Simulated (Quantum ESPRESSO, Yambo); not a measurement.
Planning a run of Yambo 5.3.0 on GeH (chair-type functionalised monolayer). The input:

```
optics
bss
bse
em1s
dipoles
rim_cut
rim_w
RandQpts= 3000000
RandGvec= 100 RL
CUTGeo= "slab z"
RandGvecW= 9 RL
Chimod= "HARTREE"
BSKmod= "SEX"
BSEmod= "resonant"
BSSmod= "d"
BSENGexx= 30 Ry
BSENGBlk= 6 Ry
% BSEQptR
 1 | 1 |
%
% BSEBands
 21 | 28 |
%
% BEnRange
 0 | 7 | eV
%
% BDmRange
 0.1 | 0.1 | eV
%
BEnSteps= 141
% BLongDir
 1 | 0 | 0 |
%
% BndsRnXs
 1 | 76 |
%
NGsBlkXs= 6 Ry
% LongDrXs
 1 | 1 | 0 |
%
% KfnQP_E
 1.132 | 1.0 | 1.0 |
%
WRbsWF
```

```sh
OMP_NUM_THREADS=1 mpirun -n 4 yambo -F bse2.in -J bse2 -C bse2 > bse2.log
```

The stored states that it reads are on a 6×6×1 mesh. The cell holds 4 atoms: 2 Ge and 2 H. Cell: a = 4.071 Å, b = 4.071 Å, c = 17.000 Å, α = 90.0°, β = 90.0°, γ = 120.0°. Vacuum lies along c.

Q: Estimate wall time and host memory on 4 MPI ranks of Arm Neoverse V1, shared host.

It took 3.5 min; on shared hardware allow 1.7 min to 7 min. Peak host memory was 2.7 GiB.

The matrix is small, so building the kernel's matrix elements and any screening outweighs its diagonalisation.

[Paths, hosts, dates, memory and timing lines, banners, echoed tables and standing remarks are left out of the program output.]

[Logs are printed without paths, hosts, clocks, repeated set-up lines and the standing remarks that a program may print on its own settings, such as how far it seeks lower states.]

[Runs of the session that timed out or met a known fault of the program may be left out.]

[Hosts, paths, dates, database ids (printed as entryN), source tags and the programs' standing remarks are cut or masked in the printed files.]

[This study's Quantum ESPRESSO runs used version 7.5.]
